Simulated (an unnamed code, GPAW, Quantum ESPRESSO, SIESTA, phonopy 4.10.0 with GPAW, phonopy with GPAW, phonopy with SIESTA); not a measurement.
# Ag3HS (Pm-3m): modes at Γ in several programs

Wanted: relaxed cell and Γ modes of Ag3HS (Pm-3m), from more than one program.

Program: GPAW 26.7.0. Level of theory: DFT PBE, scalar-relativistic, plane waves, GPAW PAW setups (first level). Results are calculated unless marked as measured.

The structure was built from a prototype and need not be the compound's stable phase.

## Step 1: The structure

It takes space group Pm-3m (No. 221, cubic). Conventional cell: a = 5.681 Å, b = 5.681 Å, c = 5.681 Å, α = 90.00°, β = 90.00°, γ = 90.00°. Nearest to H lie 12 Ag at 4.02 Å. S has 6 Ag at 2.84 Å nearest. Ag has 2 S at 2.84 Å nearest. Farther neighbours and most contacts between anions are not listed.

## Step 2: A first look

A cheap run with smearing and empty bands tells whether the crystal has a gap, which sets the smearing width and the k meshes later on.

This step: DFT PBE, scalar-relativistic, plane waves, PAW; PAW set soft_1 (unnamed code).

input.yaml

```yaml
crystal:
  lattice:
    - [5.681, 0.0, 0.0]
    - [0.0, 5.681, 0.0]
    - [0.0, 0.0, 5.681]
  atoms:
    - { symbol: H, position: [0.0, 0.0, 0.0] }
    - { symbol: S, position: [0.5, 0.5, 0.5] }
    - { symbol: Ag, position: [0.5, 0.5, 0.0] }
    - { symbol: Ag, position: [0.5, 0.0, 0.5] }
    - { symbol: Ag, position: [0.0, 0.5, 0.5] }
kpoints:
  mp_grid: { grid: [4, 4, 4] }
hamiltonian:
  xc: pbe
  pseudopotentials: { kind: paw, paw: { folder: soft_1 } }
scf:
  occupations: { method: gaussian, width: 0.1 }
output:
  forces: true
  stress: true
  eigenvalues: true
```

Run with:

```bash
$ dft run input.yaml --threads 2 --pin off --max-ram 5120MiB --backend cpu --events-out ev --progress --plain --runs-dir out
```

Numbers of over 12 decimals in the logs are rounded to 6 here.

What it wrote:

```text
Engine: dft, aarch64-unknown-linux-gnu
Pseudopotentials: kind: paw
Pseudopotential: H, paw, valence charge 1, recommended cutoff 420 eV (normal), soft_1/H.paw
Pseudopotential: S, paw, valence charge 6, recommended cutoff 420 eV (normal), soft_1/S.paw
Pseudopotential: Ag, paw, valence charge 19, recommended cutoff 420 eV (normal), soft_1/Ag.paw
Functional definition: PBE
  parameter kappa = 0.804
  parameter beta = 0.066725
  exchange = pbe_x(kappa = kappa, mu = beta*pi^2/3)
  correlation = pbe_c(beta = beta)
Crystal: 5 atoms, lattice volume = 183.347 Å³
Basis set: ecut = 420 eV, 3695 PW (Γ), exchange–correlation on 80×80×80 points (8 copies of the dense FFT grid, shifted against one another)
Bands: 39, of which v1, the nominal top of the filled ones, is band 32 counted from 1 (31 counted from 0)
Symmetry: 48 space group operations
Space group: Pm-3m (ITA 221), of the structure as read, at distance tolerance 5.7e-5 Å
[...]
--- Forces (eV/Å), atoms counted from 1 ---
  atom   1  H     -0.00000000    -0.00000000     0.00000000
  atom   2  S      0.00000000    -0.00000000     0.00000000
  atom   3  Ag     0.00000000    -0.00000000    -0.00000000
  atom   4  Ag    -0.00000000    -0.00000000     0.00000000
  atom   5  Ag     0.00000000     0.00000000     0.00000000
  max |Σ_I F_I| component: 1.44e-28 eV/Å
--- Stress (GPa, compression-positive) ---
       -5.855772       0.000000       0.000000
        0.000000      -5.855772       0.000000
        0.000000       0.000000      -5.855772
  P = ⅓ Tr σ = -5.8558 GPa (-58.558 kbar)
--- Band table (eV; the first three rows and the last of 10) ---
  k-point 0: bands = [... 28 lower, -0.0655, -0.0655, -0.0655, 1.2235, 3.5905, 4.0027, 4.0027, 7.1426, ... 3 higher]
  k-point 1: bands = [... 28 lower, 0.1046, 0.2069, 0.2069, 1.7763, 3.2020, 4.0801, 4.5888, 7.1785, ... 3 higher]
  k-point 2: bands = [... 28 lower, 0.1877, 0.4012, 0.4012, 2.3515, 2.5410, 4.1691, 5.5365, 7.1732, ... 3 higher]
  k-point 9: bands = [... 28 lower, 0.9311, 0.9311, 0.9311, 2.6517, 4.8120, 4.8120, 4.8120, 5.8180, ... 3 higher]
[key lines of the parts left out:]
SCF converged after 11 iterations
Free energy (F): -23684.821393 eV
Fermi energy:    2.590931 eV
```

Run time: 3.3 s. Hardware: 2 threads of Arm Neoverse V2, shared host; peak memory 0.41 GiB.

Numbers from this step:

- pressure: -5.856 GPa
- volume per atom: 36.67 Å³
- gap on the k-mesh: 0 eV

No gap opens on this mesh, so smearing is kept; the start stands at -5.9 GPa.

## Step 3: The level's own cell, Quantum ESPRESSO PBE

A level has its own equilibrium cell, which is sought here; levels that aren't relaxed below take the first one's cell. Plane waves with SSSP efficiency potentials: the basis doesn't move with the atoms and converges with the cutoff.

This step: DFT PBE, scalar-relativistic, plane waves, SSSP efficiency pseudopotentials (Quantum ESPRESSO 7.5).

relax.py

```python
import os
import numpy as np
from ase.io import read, write
from ase.calculators.espresso import Espresso, EspressoProfile
from ase.constraints import FixSymmetry
from ase.optimize import BFGS
from ase.filters import FrechetCellFilter

def calculator(label):
    return Espresso(profile=EspressoProfile(command='mpirun -n 2 pw.x -nk 2', pseudo_dir=os.path.abspath('pseudo')), directory=label,
                    pseudopotentials={'H': 'H.upf', 'S': 'S.upf', 'Ag': 'Ag.upf'}, kpts=(6, 6, 6),
                    input_data=dict(ecutwfc=61.0, ecutrho=488.0, occupations='smearing', smearing='fd', degauss=0.00735, conv_thr=1e-10,
                                    mixing_beta=0.7, electron_maxstep=200, tprnfor=True, tstress=True))

atoms = read('POSCAR')
atoms.set_constraint(FixSymmetry(atoms, symprec=1e-3))
atoms.calc = calculator('relax')
opt = BFGS(FrechetCellFilter(atoms), trajectory='relax.traj')
if not opt.run(fmax=0.002, steps=80):
    raise RuntimeError('relaxation not converged')
print('cell', atoms.cell.cellpar().round(4), 'volume per atom', round(atoms.get_volume() / len(atoms), 4))
```

POSCAR

```
H  S  Ag
 1.0000000000000000
     5.6810000000000000    0.0000000000000000    0.0000000000000000
     0.0000000000000000    5.6810000000000000    0.0000000000000000
     0.0000000000000000    0.0000000000000000    5.6810000000000000
 H   S   Ag 
   1   1   3
Direct
  0.0000000000000000  0.0000000000000000  0.0000000000000000
  0.5000000000000000  0.5000000000000000  0.5000000000000000
  0.5000000000000000  0.5000000000000000  0.0000000000000000
  0.5000000000000000  0.0000000000000000  0.5000000000000000
  0.0000000000000000  0.5000000000000000  0.5000000000000000
```

Run with:

```bash
$ python relax.py
```

What it wrote:

```text

```

The run was cut off at its time limit.

The time allotted to this level ran out, so this level gives no phonons.

## Step 4: The level's own cell, GPAW PBE

A level has its own equilibrium cell, which is sought here; levels that aren't relaxed below take the first one's cell. Plane waves don't move with the atoms and converge with the cutoff; the PAW setups add fixed atomic parts.

This step: DFT PBE, scalar-relativistic, plane waves, GPAW PAW setups (GPAW 26.7.0).

relax.py

```python
import os
import numpy as np
from ase.io import read, write
from gpaw import GPAW, PW, FermiDirac
from ase.constraints import FixSymmetry
from ase.optimize import BFGS
from ase.filters import FrechetCellFilter

def calculator(label):
    return GPAW(mode=PW(850), xc='PBE', kpts={'size': (6, 6, 6), 'gamma': True}, occupations=FermiDirac(0.1),
                convergence={'forces': 1e-4, 'density': 1e-7}, maxiter=200, txt=label + '.txt')

atoms = read('POSCAR')
atoms.set_constraint(FixSymmetry(atoms, symprec=1e-3))
atoms.calc = calculator('relax')
opt = BFGS(FrechetCellFilter(atoms), trajectory='relax.traj')
if not opt.run(fmax=0.002, steps=80):
    raise RuntimeError('relaxation not converged')
print('cell', atoms.cell.cellpar().round(4), 'volume per atom', round(atoms.get_volume() / len(atoms), 4))
```

POSCAR is that of step 3.

Run with:

```bash
$ mpirun -n 2 gpaw python relax.py
```

What it wrote:

```text
[clock times left out]
Step          Energy          fmax
BFGS:    0      -11.124942        1.330720
BFGS:    1      -11.200483        1.320947
BFGS:    2      -11.952575        1.174832
BFGS:    3      -12.588650        0.928181
BFGS:    4      -13.036719        0.540281
BFGS:    5      -13.196137        0.044579
BFGS:    6      -13.197014        0.008450
BFGS:    7      -13.197035        0.000103
cell [ 4.835  4.835  4.835 90.    90.    90.   ] volume per atom 22.6063
cell [ 4.835  4.835  4.835 90.    90.    90.   ] volume per atom 22.6063
```

Relaxation path:

```csv
step,energy less that of the first step (eV),volume (Å³)
1,0.0000,183.35
2,-0.0755,181.27
3,-0.8276,160.77
4,-1.4637,142.59
5,-1.9118,126.47
6,-2.0712,112.17
7,-2.0721,113.20
8,-2.0721,113.03
```

```csv
cell as run,before,after,change
a (Å),5.681,4.835,-14.9 %
b (Å),5.681,4.835,-14.9 %
c (Å),5.681,4.835,-14.9 %
volume (Å³/atom),36.67,22.61,-38.4 %
```

Final coordinates:

```
H S Ag
1.0
     4.83503    0.00000    0.00000
     0.00000    4.83503    0.00000
     0.00000    0.00000    4.83503
H S Ag
1 1 3
Direct
  0.00000 0.00000 0.00000
  0.50000 0.50000 0.50000
  0.50000 0.50000 0.00000
  0.50000 0.00000 0.50000
  0.00000 0.50000 0.50000
```

Worked out from the results:

```yaml
volume_per_atom: 22.61 Å³
```

The cutoff is raised for this step, since the stress converges more slowly than the forces and a low one would shrink the cell.

## Step 5: Displaced cells, GPAW PBE (own cell)

At the zone centre all cells move alike, so single atoms of the unit cell are moved, by 0.02 Å along the few directions that symmetry leaves unlike.

forces.py

```python
import os
import numpy as np
from ase.io import read, write
from gpaw import GPAW, PW, FermiDirac
from glob import glob
from ase.parallel import parprint, world

def calculator(label):
    return GPAW(mode=PW(650), xc='PBE', kpts={'size': (6, 6, 6), 'gamma': True}, occupations=FermiDirac(0.1),
                convergence={'forces': 1e-4, 'density': 1e-7}, maxiter=200, txt=label + '.txt')

forces = []
for name in sorted(glob('POSCAR-*')):
    atoms = read(name, format='vasp')
    atoms.calc = calculator(name.replace('POSCAR', 'disp'))
    forces.append(atoms.get_forces())
    parprint(name, 'energy', round(atoms.get_potential_energy(), 6), 'eV  largest force', round(float(abs(forces[-1]).max()), 5), 'eV/A', flush=True)
if world.rank == 0:
    np.save('forces.npy', np.array(forces))
```

POSCAR

```
H  S  Ag
 1.0000000000000000
     4.8350343999999978    0.0000000000000000    0.0000000000000000
     0.0000000000000000    4.8350343999999978    0.0000000000000000
     0.0000000000000000    0.0000000000000000    4.8350343999999978
 H   S   Ag 
   1   1   3
Direct
  0.0000000000000000  0.0000000000000000  0.0000000000000000
  0.5000000000000000  0.5000000000000000  0.5000000000000000
  0.5000000000000000  0.5000000000000000  0.0000000000000000
  0.5000000000000000  0.0000000000000000  0.5000000000000000
  0.0000000000000000  0.5000000000000000  0.5000000000000000
```

displace.py

```python
import phonopy
from phonopy.interface.calculator import read_crystal_structure, write_supercells_with_displacements

cell, info = read_crystal_structure('POSCAR', interface_mode='vasp')
ph = phonopy.Phonopy(cell, supercell_matrix=[1, 1, 1], primitive_matrix='P')
ph.generate_displacements(distance=0.02)
write_supercells_with_displacements('vasp', ph.supercell, ph.supercells_with_displacements)
ph.save('phonopy_disp.yaml')
print(len(ph.supercells_with_displacements), 'displaced supercells of', len(ph.supercell), 'atoms')
```

Run with:

```bash
$ python displace.py
$ mpirun -n 2 gpaw python forces.py
```

What it wrote:

```text
POSCAR-001 energy -13.184306 eV  largest force 0.01425 eV/A
POSCAR-002 energy -13.18241 eV  largest force 0.20256 eV/A
POSCAR-003 energy -13.183318 eV  largest force 0.14309 eV/A
```

Worked out from the results:

* net force left over, by displaced cell: 0, 0, 5.00e-5 eV/Å

The largest force components lie between 0.014 and 0.20 eV/Å. The forces are taken at 650 eV, well under the cutoff of the relaxation, so they carry a larger basis error.

## Step 6: From forces to phonons, GPAW PBE (own cell)

Forces over shifts give the constants, symmetry fills in the rest, and the drift of the forces is removed so that the acoustic modes vanish at Γ.

phonons.py

```python
import numpy as np
import phonopy

ph = phonopy.load('phonopy_disp.yaml', produce_fc=False, is_nac=False)
f = np.load('forces.npy')
ph.forces = f - f.mean(axis=1, keepdims=True)
ph.produce_force_constants()
ph.symmetrize_force_constants()
ph.run_qpoints([[0, 0, 0]])
print('THz', np.round(ph.qpoints.frequencies[0], 3))
ph.set_irreps([0, 0, 0], degeneracy_tolerance=0.05)
ph.show_irreps()
```

Run with:

```bash
$ python phonons.py
```

What it wrote:

```text
THz [-13.29  -13.29  -13.29   -2.171  -2.171  -2.171  -1.909  -1.909  -1.909
  -0.     -0.      0.      9.732   9.732   9.732]

-------------------------------
  Irreducible representations
-------------------------------
q-point: [0. 0. 0.]
Point group: m-3m
Point group at q-point: m-3m

Original rotation matrices:

     1         2         3         4         5         6
 --------  --------  --------  --------  --------  --------
  1  0  0  -1  0  0   0 -1  0   0  1  0  -1  0  0   1  0  0
  0  1  0   0 -1  0   1  0  0  -1  0  0   0 -1  0   0  1  0
  0  0  1   0  0 -1   0  0  1   0  0 -1   0  0  1   0  0 -1

     7         8         9        10        11        12
 --------  --------  --------  --------  --------  --------
  0  1  0   0 -1  0   1  0  0  -1  0  0   0 -1  0   0  1  0
 -1  0  0   1  0  0   0 -1  0   0  1  0  -1  0  0   1  0  0
  0  0  1   0  0 -1   0  0 -1   0  0  1   0  0 -1   0  0  1

    13        14        15        16        17        18
 --------  --------  --------  --------  --------  --------
 -1  0  0   1  0  0   0  1  0   0 -1  0   0  0  1   0  0 -1
  0  1  0   0 -1  0   1  0  0  -1  0  0   1  0  0  -1  0  0
  0  0 -1   0  0  1   0  0 -1   0  0  1   0  1  0   0 -1  0

    19        20        21        22        23        24
 --------  --------  --------  --------  --------  --------
  0  0  1   0  0 -1   0  0  1   0  0 -1   0  0  1   0  0 -1
  0 -1  0   0  1  0  -1  0  0   1  0  0   0  1  0   0 -1  0
  1  0  0  -1  0  0   0 -1  0   0  1  0  -1  0  0   1  0  0

    25        26        27        28        29        30
 --------  --------  --------  --------  --------  --------
  0  0 -1   0  0  1   0  0 -1   0  0  1   0  0 -1   0  0  1
  1  0  0  -1  0  0   0 -1  0   0  1  0  -1  0  0   1  0  0
  0 -1  0   0  1  0  -1  0  0   1  0  0   0  1  0   0 -1  0

    31        32        33        34        35        36
 --------  --------  --------  --------  --------  --------
  0  0 -1   0  0  1   0  1  0   0 -1  0   1  0  0  -1  0  0
[...]
37        38        39        40        41        42
 --------  --------  --------  --------  --------  --------
[...]
43        44        45        46        47        48
 --------  --------  --------  --------  --------  --------
[...]
Transformation matrix:

 1.000  0.000  0.000
 0.000  1.000  0.000
 0.000  0.000  1.000

Rotation matrices after transformation matrix:

     E         i        C4        S4       C4^2       sgh
 --------  --------  --------  --------  --------  --------
[...]
C4        S4       C4^2       sgh       C2        sgd
 --------  --------  --------  --------  --------  --------
[...]
C4^2       sgh       C2        sgd       C3        S6
 --------  --------  --------  --------  --------  --------
[...]
C2        sgd       C3        S6        C4        S4
 --------  --------  --------  --------  --------  --------
[...]
C3        S6        C2        sgd       C3        S6
 --------  --------  --------  --------  --------  --------
[...]
C4        S4        C3        S6        C4        S4
 --------  --------  --------  --------  --------  --------
[...]
0  1  0   0 -1  0   0  0  1   0  0 -1   0  0  1   0  0 -1
  1  0  0  -1  0  0   1  0  0  -1  0  0   0 -1  0   0  1  0

    C3        S6        C2        sgd       C3        S6
 --------  --------  --------  --------  --------  --------
  0 -1  0   0  1  0  -1  0  0   1  0  0   0 -1  0   0  1  0
  0  0  1   0  0 -1   0  0  1   0  0 -1   0  0 -1   0  0  1
 -1  0  0   1  0  0   0  1  0   0 -1  0   1  0  0  -1  0  0

    C2        sgd       C3        S6        C4        S4
 --------  --------  --------  --------  --------  --------
 -1  0  0   1  0  0   0  1  0   0 -1  0   1  0  0  -1  0  0
  0  0 -1   0  0  1   0  0 -1   0  0  1   0  0 -1   0  0  1
  0 -1  0   0  1  0  -1  0  0   1  0  0   0  1  0   0 -1  0

Character table:

  1 ( -13.290): T1u
    ( 3,   0.0) ( 3, 180.0) ( 1,   0.0) ( 1, 180.0) ( 1, 180.0) ( 1,   0.0)
    ( 1,   0.0) ( 1, 180.0) ( 1, 180.0) ( 1,   0.0) ( 1, 180.0) ( 1,   0.0)
    ( 1, 180.0) ( 1,   0.0) ( 1, 180.0) ( 1,   0.0) ( 0,   0.0) ( 0,   0.0)
    ( 1, 180.0) ( 1,   0.0) ( 0,   0.0) ( 0,   0.0) ( 1,   0.0) ( 1, 180.0)
    ( 0,   0.0) ( 0,   0.0) ( 1, 180.0) ( 1,   0.0) ( 0,   0.0) ( 0,   0.0)
    ( 1,   0.0) ( 1, 180.0) ( 0,   0.0) ( 0,   0.0) ( 1,   0.0) ( 1, 180.0)
    ( 0,   0.0) ( 0,   0.0) ( 1, 180.0) ( 1,   0.0) ( 0,   0.0) ( 0,   0.0)
    ( 1, 180.0) ( 1,   0.0) ( 0,   0.0) ( 0,   0.0) ( 1,   0.0) ( 1, 180.0)

  4 (  -2.171): T1u
    ( 3,   0.0) ( 3, 180.0) ( 1,   0.0) ( 1, 180.0) ( 1, 180.0) ( 1,   0.0)
    ( 1,   0.0) ( 1, 180.0) ( 1, 180.0) ( 1,   0.0) ( 1, 180.0) ( 1,   0.0)
    ( 1, 180.0) ( 1,   0.0) ( 1, 180.0) ( 1,   0.0) ( 0,   0.0) ( 0,   0.0)
    ( 1, 180.0) ( 1,   0.0) ( 0,   0.0) ( 0,   0.0) ( 1,   0.0) ( 1, 180.0)
    ( 0,   0.0) ( 0,   0.0) ( 1, 180.0) ( 1,   0.0) ( 0,   0.0) ( 0,   0.0)
    ( 1,   0.0) ( 1, 180.0) ( 0,   0.0) ( 0,   0.0) ( 1,   0.0) ( 1, 180.0)
    ( 0,   0.0) ( 0,   0.0) ( 1, 180.0) ( 1,   0.0) ( 0,   0.0) ( 0,   0.0)
    ( 1, 180.0) ( 1,   0.0) ( 0,   0.0) ( 0,   0.0) ( 1,   0.0) ( 1, 180.0)

  7 (  -1.909): T2u
[...]
10 (  -0.000): T1u
[...]
13 (   9.732): T1u
    ( 3,   0.0) ( 3, 180.0) ( 1,   0.0) ( 1, 180.0) ( 1, 180.0) ( 1,   0.0)
    ( 1,   0.0) ( 1, 180.0) ( 1, 180.0) ( 1,   0.0) ( 1, 180.0) ( 1,   0.0)
    ( 1, 180.0) ( 1,   0.0) ( 1, 180.0) ( 1,   0.0) ( 0,   0.0) ( 0,   0.0)
    ( 1, 180.0) ( 1,   0.0) ( 0,   0.0) ( 0,   0.0) ( 1,   0.0) ( 1, 180.0)
    ( 0,   0.0) ( 0,   0.0) ( 1, 180.0) ( 1,   0.0) ( 0,   0.0) ( 0,   0.0)
    ( 1,   0.0) ( 1, 180.0) ( 0,   0.0) ( 0,   0.0) ( 1,   0.0) ( 1, 180.0)
    ( 0,   0.0) ( 0,   0.0) ( 1, 180.0) ( 1,   0.0) ( 0,   0.0) ( 0,   0.0)
    ( 1, 180.0) ( 1,   0.0) ( 0,   0.0) ( 0,   0.0) ( 1,   0.0) ( 1, 180.0)
```

Numbers from this step:

```yaml
highest_optical_zone_centre_mode_no_lo_to_term: 324.6 cm⁻¹
lowest_optical_zone_centre_mode: -443.3 cm⁻¹
```

No LO-TO term; unit eigenvectors of the mass-weighted matrix. The modes at Γ (shares of kinetic energy by element, %) (negative means imaginary):

| mode | frequency (cm⁻¹) | symmetry | H % | S % | Ag % |
| --- | --- | --- | --- | --- | --- |
| 1 | -443.3 | T1u | 98 | 1 | 1 |
| 2 | -443.3 | T1u | 98 | 1 | 1 |
| 3 | -443.3 | T1u | 98 | 1 | 1 |
| 4 | -72.4 | T1u | 1 | 17 | 82 |
| 5 | -72.4 | T1u | 1 | 17 | 82 |
| 6 | -72.4 | T1u | 1 | 17 | 82 |
| 7 | -63.7 | T2u | 0 | 0 | 100 |
| 8 | -63.7 | T2u | 0 | 0 | 100 |
| 9 | -63.7 | T2u | 0 | 0 | 100 |
| 10 | 0.0 | T1u | 0 | 9 | 91 |
| 11 | 0.0 | T1u | 0 | 9 | 91 |
| 12 | 0.0 | T1u | 0 | 9 | 91 |
| 13 | 324.6 | T1u | 1 | 73 | 26 |
| 14 | 324.6 | T1u | 1 | 73 | 26 |
| 15 | 324.6 | T1u | 1 | 73 | 26 |

Displacements in mode 3 (-443.3 cm⁻¹), the largest set to 1:
```
H1   0.00 -0.07  1.00
S2   0.00  0.00  0.02
Ag3  0.00  0.00  0.00
Ag4  0.00  0.00 -0.01
Ag5  0.00  0.00 -0.01
```

Displacements in mode 15 (324.6 cm⁻¹), the largest set to 1:
```
H1  -0.01 -0.62 -0.34
S2   0.02  1.00  0.55
Ag3  0.00  0.02 -0.18
Ag4  0.00 -0.33  0.01
Ag5 -0.01  0.02  0.01
```

The lowest optical mode at Γ is imaginary, 443i cm⁻¹.

[end of part 1 of 2]

[Host names and launcher messages were left out of these logs when they were recorded.]

[Logs are printed without paths, hosts, clocks, repeated set-up lines and the standing remarks that a program may print on its own settings, such as how far it seeks lower states.]

[Hosts, paths, dates, database ids (printed as entryN), source tags and the programs' standing remarks are cut or masked in the printed files.]
